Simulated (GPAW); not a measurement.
**bismuthene monolayer: simulated STM images**

What would a tunnelling microscope show on bismuthene monolayer?

Calculated with GPAW 26.7.0; GPAW, PAW setups; layer in a repeated cell with vacuum, relaxation of atoms and in-plane cell, in the first sound run; inputs show where later runs differ.

### 1. The starting structure

The cell holds 2 atoms: 2 Bi. Cell: a = 4.340 Å, b = 4.340 Å, c = 17.740 Å, α = 90.0°, β = 90.0°, γ = 120.0°. Vacuum lies along c.

### 2. Relaxing the atoms

The atoms are relaxed first, since the surface dipole, and with it the work function, follows the positions of the outer layers.

Contents of run.py:

```python
import json
import numpy as np
from ase import Atoms
from ase.filters import FrechetCellFilter
from ase.optimize import BFGS
from gpaw import GPAW, PW

slab = Atoms(
    ['Bi', 'Bi'],
    positions=[
        [2.17000, 1.25285, 8.00000],
        [-0.00000, 2.50570, 9.74000]],
    cell=[[4.34, 0.0, 0.0], [-2.17, 3.75855, 0.0], [0.0, 0.0, 17.74]],
    pbc=[True, True, True])

slab.calc = GPAW(mode=PW(600), xc='PBE', kpts={'size': (9, 9, 1), 'gamma': True},
                 occupations={'name': 'fermi-dirac', 'width': 0.05}, nbands='160%',
                 convergence={'density': 1e-05}, maxiter=200,
                 symmetry={'tolerance': 1e-3}, txt='slab.txt')
result = {}
# The in-plane cell is free; stress needs a cell that repeats along all three vectors
path = []
opt = BFGS(FrechetCellFilter(slab, mask=[1, 1, 0, 0, 0, 1]), maxstep=0.2)
opt.attach(lambda: path.append((slab.get_potential_energy(), slab.positions.tolist(), slab.get_forces().tolist())))
result['relaxed'] = bool(opt.run(fmax=0.02, steps=45))
result['path'] = path
result['cell'] = slab.cell.tolist()
print('in-plane lattice', slab.cell.cellpar().round(4)[[0, 1, 5]])
energy = slab.get_potential_energy()
fermi = slab.calc.get_fermi_level()
v = slab.calc.get_electrostatic_potential().mean((0, 1)) - fermi
n = slab.calc.get_pseudo_density().mean((0, 1))
L = slab.cell[2, 2]
z = np.arange(len(v)) * L / len(v)
low, high = slab.positions[:, 2].min(), slab.positions[:, 2].max()
below, above = np.interp([low - 5.8, high + 5.8], z, v)
slopes = [np.interp(x, z, np.gradient(v, z)) for x in (low - 5.8, high + 5.8)]
eps = np.array([[slab.calc.get_eigenvalues(k, s) for k in range(len(slab.calc.get_ibz_k_points()))]
                for s in range(slab.calc.get_number_of_spins())]) - fermi
top, bottom = eps[eps < 0].max(), eps[eps > 0].min()
dipole = slab.get_dipole_moment()[2]
print(f'energy {energy:.4f} eV, Fermi level {fermi:.4f} eV, dipole {dipole:.5f} e A')
print(f'potential 5.8 A off the faces, from the Fermi level: lower {below:.4f} eV, upper {above:.4f} eV')
print(f'slope of the potential there: lower {slopes[0]:.5f}, upper {slopes[1]:.5f} eV/A')
print(f'nearest levels on the mesh: {top:.4f} and {bottom:.4f} eV')
print('magnetic moment', round(slab.get_magnetic_moment(), 3))
result.update(energy=energy, fermi=fermi, dipole=dipole, below=below, above=above, slopes=slopes, edges=[top, bottom],
              z=z.tolist(), v=v.tolist(), n=n.tolist(), positions=slab.positions.tolist(),
              forces=slab.get_forces(apply_constraint=False).tolist(), moments=slab.get_magnetic_moments().tolist())
json.dump(result, open('result.json', 'w'))
```

Run with:

```
> OMP_NUM_THREADS=1 OPENBLAS_NUM_THREADS=1 python run.py
```

Log:

```text
Step          Energy          fmax
BFGS:    0       -9.144531        0.101682
BFGS:    1       -9.144869        0.073815
BFGS:    2       -9.145229        0.004098
in-plane lattice [  4.3333   4.3333 120.    ]
energy -9.1452 eV, Fermi level -1.4017 eV, dipole 0.00001 e A
potential 5.8 A off the faces, from the Fermi level: lower 3.8758 eV, upper 3.8758 eV
slope of the potential there: lower -0.00005, upper 0.00005 eV/A
nearest levels on the mesh: -0.3237 and 0.2882 eV
magnetic moment 0.0
```

Wall time 68 s (1 thread of INTEL XEON PLATINUM 8581C at 2.10GHz (Emerald Rapids), shared host); peak memory 0.36 GiB.

This step gave:

```
dipole along the normal                    : 1.24e-5 e·Å
levels nearest the Fermi level on the mesh : -0.3237, 0.2882 eV from the Fermi level
```

Electrostatic potential energy of an electron (without an applied field's), less the Fermi level, planar mean against z:

```csv
z (Å),"electrostatic potential energy of an electron (without an applied field's), less the Fermi level, planar mean (eV)"
0.0,3.88
0.5,3.88
1.0,3.88
1.5,3.88
2.0,3.88
2.5,3.88
3.0,3.88
3.5,3.88
4.0,3.87
4.5,3.87
5.0,3.85
5.5,3.80
6.0,3.63
6.5,3.03
7.0,0.902
7.5,-5.78
8.0,-13.2
8.5,-7.27
9.0,-4.61
9.5,-11.4
10.0,-10.5
10.5,-1.51
11.0,2.33
11.5,3.43
12.0,3.75
12.5,3.84
13.0,3.86
13.5,3.87
14.0,3.87
14.5,3.88
15.0,3.88
15.5,3.88
16.0,3.88
16.5,3.88
17.0,3.88
17.5,3.88
```

The pseudo valence density, planar mean by z:

```csv
z (Å),"pseudo valence density, planar mean (e/Å³)"
4.0,6.2e-5
4.5,2.1e-4
5.0,7.1e-4
5.5,0.00243
6.0,0.00852
6.5,0.0302
7.0,0.104
7.5,0.341
8.0,0.886
8.5,0.408
9.0,0.296
9.5,0.712
10.0,0.648
10.5,0.176
11.0,0.0544
11.5,0.0154
12.0,0.00434
12.5,0.00125
13.0,3.7e-4
13.5,1.1e-4
14.0,3.3e-5
```

The relaxation lowered the energy of the cell by 7.0e-4 eV (energies extrapolated to zero smearing; the optimiser's log prints free energies). The largest force left on a free atom is 0.0026 eV/Å.

### 3. Plane waves, PBE

The work function is the vacuum plateau of the electrostatic potential less the Fermi level; a dipole layer lets the two faces have plateaus of their own.

This step: GPAW, PAW setups; slab in vacuum (GPAW 26.7.0).

Contents of run.py:

```python
import json
import numpy as np
from ase import Atoms
from ase.dft.stm import STM
from gpaw import GPAW, PW

slab = Atoms(
    ['Bi', 'Bi'],
    positions=[
        [2.16664, 1.25091, 8.00000],
        [-0.00000, 2.50182, 9.72956]],
    cell=[[4.33328, -0.0, 0.0], [-2.16664, 3.75273, 0.0], [0.0, 0.0, 17.7296]],
    pbc=[True, True, False])

slab.calc = GPAW(mode=PW(400), xc='PBE', kpts={'size': (9, 9, 1), 'gamma': True},
                 occupations={'name': 'fermi-dirac', 'width': 0.05}, nbands='160%',
                 convergence={'density': 1e-05}, maxiter=200,
                 poissonsolver={'dipolelayer': 'xy'},
                 symmetry={'tolerance': 1e-3}, txt='slab.txt')
result = {}
energy = slab.get_potential_energy()
fermi = slab.calc.get_fermi_level()
v = slab.calc.get_electrostatic_potential().mean((0, 1)) - fermi
n = slab.calc.get_pseudo_density().mean((0, 1))
L = slab.cell[2, 2]
z = np.arange(len(v)) * L / len(v)
low, high = slab.positions[:, 2].min(), slab.positions[:, 2].max()
below, above = np.interp([low - 5.8, high + 5.8], z, v)
slopes = [np.interp(x, z, np.gradient(v, z)) for x in (low - 5.8, high + 5.8)]
eps = np.array([[slab.calc.get_eigenvalues(k, s) for k in range(len(slab.calc.get_ibz_k_points()))]
                for s in range(slab.calc.get_number_of_spins())]) - fermi
top, bottom = eps[eps < 0].max(), eps[eps > 0].min()
dipole = slab.get_dipole_moment()[2]
print(f'energy {energy:.4f} eV, Fermi level {fermi:.4f} eV, dipole {dipole:.5f} e A')
print(f'potential 5.8 A off the faces, from the Fermi level: lower {below:.4f} eV, upper {above:.4f} eV')
print(f'slope of the potential there: lower {slopes[0]:.5f}, upper {slopes[1]:.5f} eV/A')
print(f'nearest levels on the mesh: {top:.4f} and {bottom:.4f} eV')
print('magnetic moment', round(slab.get_magnetic_moment(), 3))
result.update(energy=energy, fermi=fermi, dipole=dipole, below=below, above=above, slopes=slopes, edges=[top, bottom],
              z=z.tolist(), v=v.tolist(), n=n.tolist(), positions=slab.positions.tolist(),
              forces=slab.get_forces(apply_constraint=False).tolist(), moments=slab.get_magnetic_moments().tolist())

# Images need the states of the whole zone, up to time reversal
slab.calc = slab.calc.fixed_density(symmetry={'point_group': False}, txt='states.txt', nbands='250%',
                                    convergence={'bands': 'CBM+1.8'})
stm = STM(slab)
result['stm'] = []
for bias in [-2.0, -1.0, 1.5]:
    height = high + 3.5
    current = stm.get_averaged_current(bias, height)
    x, y, h = stm.scan(bias, current)
    i, f = divmod(height / L * stm.ldos.shape[2], 1)
    I = abs((1 - f) * stm.ldos[:, :, int(i)] + f * stm.ldos[:, :, int(i) + 1])
    print(f'bias {bias} V: mean current at 3.5 A {current:.4e}, corrugation {np.ptp(h):.4f} A')
    result['stm'].append(dict(bias=bias, current=current, h=(h - high).tolist(), I=I.tolist()))
json.dump(result, open('result.json', 'w'))
```

Log:

```text
energy -9.0549 eV, Fermi level -1.3997 eV, dipole -0.00029 e A
potential 5.8 A off the faces, from the Fermi level: lower 3.8739 eV, upper 3.8773 eV
slope of the potential there: lower -0.00007, upper 0.00007 eV/A
nearest levels on the mesh: -0.3227 and 0.2872 eV
magnetic moment 0.0
bias -2.0 V: mean current at 3.5 A 8.3052e-05, corrugation 0.6190 A
bias -1.0 V: mean current at 3.5 A 1.1976e-05, corrugation 0.4145 A
bias 1.5 V: mean current at 3.5 A 2.3146e-04, corrugation 0.1763 A
```

Elapsed: 48 s, on 1 thread; peak memory 0.4 GiB.

This step gave:

```yaml
dipole_along_the_normal: -2.94e-4 e·Å
levels_nearest_the_fermi_level_on_the_mesh: -0.3227, 0.2872 eV from the Fermi level
upper_work_function: 3.877 eV
lower_work_function: 3.874 eV
corrugation_minus_2: 0.6190 Å
corrugation_minus_1: 0.4145 Å
corrugation_1p5: 0.1763 Å
```

The electrostatic potential energy of an electron (without an applied field's), less the Fermi level, planar mean by z:

```csv
z (Å),"electrostatic potential energy of an electron (without an applied field's), less the Fermi level, planar mean (eV)"
0,3.88
1,3.87
2,3.87
3,3.87
4,3.87
5,3.85
6,3.63
7,0.845
8,-13.2
9,-4.65
10,-10.4
11,2.34
12,3.75
13,3.87
14,3.88
15,3.88
16,3.88
17,3.88
```

Table of pseudo valence density, planar mean by z:

z (Å), pseudo valence density, planar mean (e/Å³) and a bar from the least value:
```
     0.00      0.000 
     0.63      0.000 
     1.27      0.000 
     1.90      0.000 
     2.32      0.000 
     2.95      0.000 
     3.59      0.000 
     4.22      0.000 
     4.85      0.000 
     5.49      0.002 
     6.12      0.011 
     6.54      0.033 #
     7.18      0.154 #####
     7.81      0.758 #########################
     8.44      0.445 ###############
     9.08      0.310 ##########
     9.71      0.914 ##############################
    10.34      0.247 ########
    10.98      0.057 ##
    11.40      0.020 #
    12.03      0.004 
    12.66      0.001 
    13.30      0.000 
    13.93      0.000 
    14.56      0.000 
    15.20      0.000 
    15.62      0.000 
    16.25      0.000 
    16.89      0.000 
    17.52      0.000
```

Tip height over the top atom over a1 and a2. Sample bias -2 V, constant current at the mean current 3.5 Å over the top atom.

Ten even steps from '_' (3.13 Å) to '@' (3.75 Å):
```
::----==++++****########****++++==----::
----==++****##%%%%%%%%%%##****++==----::
--==++**####%%%%@@@@%%%%####**++==------
==++**##%%%%@@@@@@@@@@%%%%##**++==------
==++**##%%@@@@@@@@@@@@%%##**++==--------
++**##%%@@@@@@@@@@@@@@%%##**++==------==
++**%%%%@@@@@@@@@@@@%%%%**++==--------==
**##%%@@@@@@@@@@@@@@%%##**++--::::::--++
**##%%@@@@@@@@@@@@%%##**++--::::::::--++
**##%%%%@@@@@@%%%%##**++==::......::==++
**##%%%%%%%%%%%%##**++==::..____..::==++
****####%%####****++==::..______..::==++
++****####****++++--::..________..::--++
++++******++++==--::..__________..::--==
==++++++++====--::::..________..::::--==
==========------::::..........::::------
----------------::::::::::::::::--------
--------------------======--------------
::::::------====++++++++++++====------::
::::----====++++**********++++====----::
```
Columns: a1 from 0 to 0.95; rows upwards: a2 from 0 to 0.95.

Local density of states summed over the bias window over a1 and a2. Sample bias -2 V, constant height 3.5 Å over the top atom.

Ten even steps from '0' (0.43 × 1e-4 arbitrary) to '9' (1.64 × 1e-4 arbitrary):
```
11122334455443322111
11223455666554322111
12234567777654322111
12345778887754321111
23457899998754321111
23567999997653211111
34578999987543211112
34678999876432111112
35678998765321100112
35677877653211000112
34567765432110000112
34555554321100000112
33444433211000000112
23333322110000000112
22222211100000000111
12221111100000001111
11111111111111111111
11111111111111111111
11111112222222211111
01111223333333221111
```
Columns: a1 from 0 to 0.95; rows upwards: a2 from 0 to 0.95.

Tip height over the top atom over a1 and a2. Sample bias -1 V, constant current at the mean current 3.5 Å over the top atom.

Values in Å, 12 rows by 16 columns, each cell a mean:
```
3.38 3.40 3.44 3.48 3.52 3.55 3.57 3.58 3.58 3.57 3.54 3.51 3.47 3.42 3.39 3.37
3.41 3.45 3.50 3.54 3.59 3.62 3.64 3.64 3.63 3.60 3.56 3.52 3.47 3.42 3.39 3.39
3.45 3.51 3.55 3.60 3.65 3.67 3.68 3.68 3.65 3.61 3.56 3.51 3.45 3.41 3.39 3.40
3.50 3.55 3.61 3.65 3.68 3.69 3.69 3.68 3.64 3.59 3.53 3.48 3.41 3.39 3.39 3.43
3.52 3.57 3.63 3.67 3.69 3.69 3.68 3.65 3.59 3.54 3.48 3.42 3.37 3.37 3.40 3.45
3.53 3.58 3.62 3.66 3.67 3.66 3.63 3.59 3.53 3.48 3.41 3.36 3.34 3.35 3.40 3.47
3.53 3.57 3.59 3.61 3.61 3.59 3.55 3.51 3.45 3.38 3.33 3.30 3.31 3.34 3.40 3.47
3.50 3.53 3.55 3.55 3.54 3.51 3.48 3.43 3.37 3.32 3.29 3.28 3.31 3.35 3.40 3.45
3.47 3.49 3.49 3.49 3.47 3.44 3.40 3.37 3.32 3.30 3.29 3.30 3.32 3.36 3.40 3.43
3.42 3.42 3.42 3.42 3.40 3.39 3.37 3.36 3.35 3.34 3.34 3.35 3.36 3.37 3.39 3.41
3.38 3.38 3.39 3.39 3.40 3.40 3.41 3.42 3.42 3.42 3.42 3.41 3.40 3.39 3.39 3.39
3.37 3.37 3.39 3.41 3.44 3.47 3.49 3.50 3.51 3.50 3.49 3.47 3.44 3.41 3.39 3.37
```
Columns: a1 from 0 to 0.95; rows upwards: a2 from 0 to 0.95.

Local density of states summed over the bias window over a1 and a2. Sample bias -1 V, constant height 3.5 Å over the top atom.

Values in units of 1e-5 arbitrary, 12 rows by 16 columns, each cell a mean:
```
1.0 1.0 1.1 1.2 1.3 1.4 1.4 1.5 1.5 1.4 1.3 1.2 1.1 1.0 1.0 0.9
1.0 1.1 1.2 1.3 1.5 1.6 1.7 1.7 1.6 1.5 1.4 1.3 1.1 1.0 1.0 1.0
1.1 1.2 1.4 1.5 1.7 1.8 1.9 1.8 1.7 1.6 1.4 1.2 1.1 1.0 1.0 1.0
1.2 1.4 1.6 1.7 1.9 1.9 1.9 1.8 1.7 1.5 1.3 1.1 1.0 1.0 1.0 1.0
1.3 1.4 1.6 1.8 1.9 1.9 1.8 1.7 1.5 1.3 1.2 1.0 0.9 0.9 1.0 1.1
1.3 1.5 1.6 1.7 1.8 1.7 1.6 1.5 1.3 1.1 1.0 0.9 0.9 0.9 1.0 1.1
1.3 1.4 1.5 1.6 1.6 1.5 1.4 1.2 1.1 1.0 0.9 0.8 0.8 0.9 1.0 1.1
1.2 1.3 1.4 1.4 1.3 1.2 1.1 1.0 0.9 0.9 0.8 0.8 0.8 0.9 1.0 1.1
1.1 1.2 1.2 1.2 1.1 1.1 1.0 0.9 0.9 0.8 0.8 0.8 0.9 0.9 1.0 1.0
1.0 1.0 1.0 1.0 1.0 1.0 0.9 0.9 0.9 0.9 0.9 0.9 0.9 1.0 1.0 1.0
1.0 1.0 1.0 1.0 1.0 1.0 1.0 1.0 1.0 1.0 1.0 1.0 1.0 1.0 1.0 1.0
0.9 0.9 1.0 1.0 1.1 1.1 1.2 1.2 1.2 1.2 1.2 1.1 1.1 1.0 1.0 0.9
```
Columns: a1 from 0 to 0.95; rows upwards: a2 from 0 to 0.95.

Tip height over the top atom over a1 and a2. Sample bias 1.5 V, constant current at the mean current 3.5 Å over the top atom.

Values in Å, 12 rows by 16 columns, each cell a mean:
```
3.51 3.51 3.52 3.52 3.52 3.52 3.52 3.52 3.52 3.52 3.52 3.52 3.52 3.51 3.51 3.51
3.51 3.52 3.52 3.53 3.54 3.54 3.54 3.54 3.54 3.54 3.53 3.53 3.52 3.51 3.51 3.51
3.51 3.52 3.53 3.54 3.55 3.55 3.55 3.55 3.55 3.54 3.53 3.52 3.51 3.50 3.50 3.50
3.50 3.52 3.53 3.55 3.55 3.56 3.56 3.55 3.54 3.53 3.51 3.50 3.48 3.48 3.48 3.49
3.50 3.52 3.54 3.55 3.55 3.56 3.55 3.54 3.53 3.51 3.49 3.47 3.45 3.45 3.46 3.48
3.50 3.52 3.54 3.55 3.55 3.55 3.54 3.52 3.50 3.47 3.45 3.43 3.42 3.43 3.45 3.47
3.50 3.52 3.53 3.54 3.54 3.53 3.51 3.49 3.46 3.43 3.41 3.39 3.40 3.41 3.44 3.47
3.50 3.52 3.53 3.53 3.52 3.51 3.49 3.46 3.43 3.40 3.39 3.38 3.39 3.42 3.45 3.48
3.51 3.52 3.52 3.52 3.51 3.49 3.47 3.44 3.41 3.39 3.39 3.39 3.41 3.44 3.46 3.49
3.51 3.51 3.51 3.51 3.50 3.48 3.46 3.44 3.42 3.41 3.42 3.43 3.45 3.47 3.48 3.50
3.51 3.51 3.51 3.51 3.50 3.48 3.47 3.46 3.45 3.45 3.46 3.46 3.48 3.49 3.50 3.51
3.51 3.51 3.51 3.51 3.50 3.50 3.49 3.49 3.49 3.49 3.49 3.49 3.50 3.51 3.51 3.51
```
Columns: a1 from 0 to 0.95; rows upwards: a2 from 0 to 0.95.

Local density of states summed over the bias window over a1 and a2. Sample bias 1.5 V, constant height 3.5 Å over the top atom.

Ten even steps from '_' (1.92 × 1e-4 arbitrary) to '@' (2.61 × 1e-4 arbitrary):
```
****************************************
******##########################********
****######%%%%%%%%%%%%%%%%######********
****####%%%%@@@@@@@@@@%%%%####**********
****##%%%%@@@@@@@@@@@@%%%%##****++++++++
++**##%%@@@@@@@@@@@@@@%%##**++++======++
++**##%%@@@@@@@@@@@@%%##**++====----====
++**##%%@@@@@@@@@@%%##**++==----------==
++**##%%@@@@@@@@%%##**++==--::::::::--==
++**##%%@@@@@@%%##**++==--::......::--==
++**##%%%%%%%%##**++==::....____....::==
++**##%%%%%%##**++==--..__________..--==
++**########**++==--::..________..::--==
++**######**++==--::..__________..::--==
****####****++==--::..________..::--==++
**********++==----::....__....::----==++
**********++==----::::....::::----==++**
**********++====------::------====++****
**********++++================++++******
************++++++++++++++++++**********
```
Columns: a1 from 0 to 0.95; rows upwards: a2 from 0 to 0.95.

The potential is flat to 7.5e-5 eV/Å where it is read, so the vacuum is wide enough.

### 4. A changed run

One more run, with changed settings.

Changes to run.py since step 3:

```diff
@@ -3,4 +3,3 @@
 from ase import Atoms
-from ase.dft.stm import STM
-from gpaw import GPAW, PW
+from gpaw import GPAW
 
@@ -14,5 +13,5 @@
 
-slab.calc = GPAW(mode=PW(400), xc='PBE', kpts={'size': (9, 9, 1), 'gamma': True},
+slab.calc = GPAW(mode='fd', h=0.4, xc='PBE', kpts={'size': (9, 9, 1), 'gamma': True},
                  occupations={'name': 'fermi-dirac', 'width': 0.05}, nbands='160%',
-                 convergence={'density': 1e-05}, maxiter=200,
+                 convergence={'density': 1e-05}, maxiter=50,
                  poissonsolver={'dipolelayer': 'xy'},
@@ -41,16 +40,2 @@
               forces=slab.get_forces(apply_constraint=False).tolist(), moments=slab.get_magnetic_moments().tolist())
-
-# Images need the states of the whole zone, up to time reversal
-slab.calc = slab.calc.fixed_density(symmetry={'point_group': False}, txt='states.txt', nbands='250%',
-                                    convergence={'bands': 'CBM+1.8'})
-stm = STM(slab)
-result['stm'] = []
-for bias in [-2.0, -1.0, 1.5]:
-    height = high + 3.5
-    current = stm.get_averaged_current(bias, height)
-    x, y, h = stm.scan(bias, current)
-    i, f = divmod(height / L * stm.ldos.shape[2], 1)
-    I = abs((1 - f) * stm.ldos[:, :, int(i)] + f * stm.ldos[:, :, int(i) + 1])
-    print(f'bias {bias} V: mean current at 3.5 A {current:.4e}, corrugation {np.ptp(h):.4f} A')
-    result['stm'].append(dict(bias=bias, current=current, h=(h - high).tolist(), I=I.tolist()))
 json.dump(result, open('result.json', 'w'))
```

Log:

```text
energy -17.0960 eV, Fermi level -3.8804 eV, dipole -0.00030 e A
potential 5.8 A off the faces, from the Fermi level: lower 3.8787 eV, upper 3.8821 eV
slope of the potential there: lower -0.00006, upper 0.00006 eV/A
nearest levels on the mesh: -0.4621 and 0.4554 eV
magnetic moment 0.0
```

Run time: 8.2 s. Hardware: 1 thread; peak memory 0.14 GiB.

The run finished. A setting was moved off its sound value on purpose, so it serves as a test and not as the result.

The fault put into the input: a grid far too coarse (mode = "fd" and h = 0.4).

The two runs compared:

```csv
quantity,this run,sound run,difference
upper work function (eV),3.8821,3.8773,0.00478
lower work function (eV),3.8787,3.8739,0.00480
```

### 5. Outcome

| Item | Value |
| --- | --- |
| work function, both faces | 3.88 eV |
| dipole along the normal | -2.9e-4 e Å |
| corrugation at -2 V | 0.619 Å |
| corrugation at -1 V | 0.415 Å |
| corrugation at 1.5 V | 0.176 Å |

In words: The corrugation at constant current is largest at -2 V, where the tip height varies by 0.62 Å over the cell. Negative sample bias images filled states, positive bias empty ones. The images are of Tersoff-Hamann type: an s-wave tip, no tip-sample forces, heights closer than in a microscope. The small printed dipole stands for a step of 3.3 meV from the lower to the upper face, and the probes find 3.5 meV; values this small are near the numerical noise of both. The slab is only 1.7 Å thick between its outer nuclei, so the values belong to this film more than to the surface of the bulk metal. The layer's cell and atoms come from the relaxation; spin-orbit coupling and temperature are left out.

[Logs are printed without paths, hosts, clocks, repeated set-up lines and the standing remarks that a program may print on its own settings, such as how far it seeks lower states.]

[Hosts, paths, dates, database ids (printed as entryN), source tags and the programs' standing remarks are cut or masked in the printed files.]
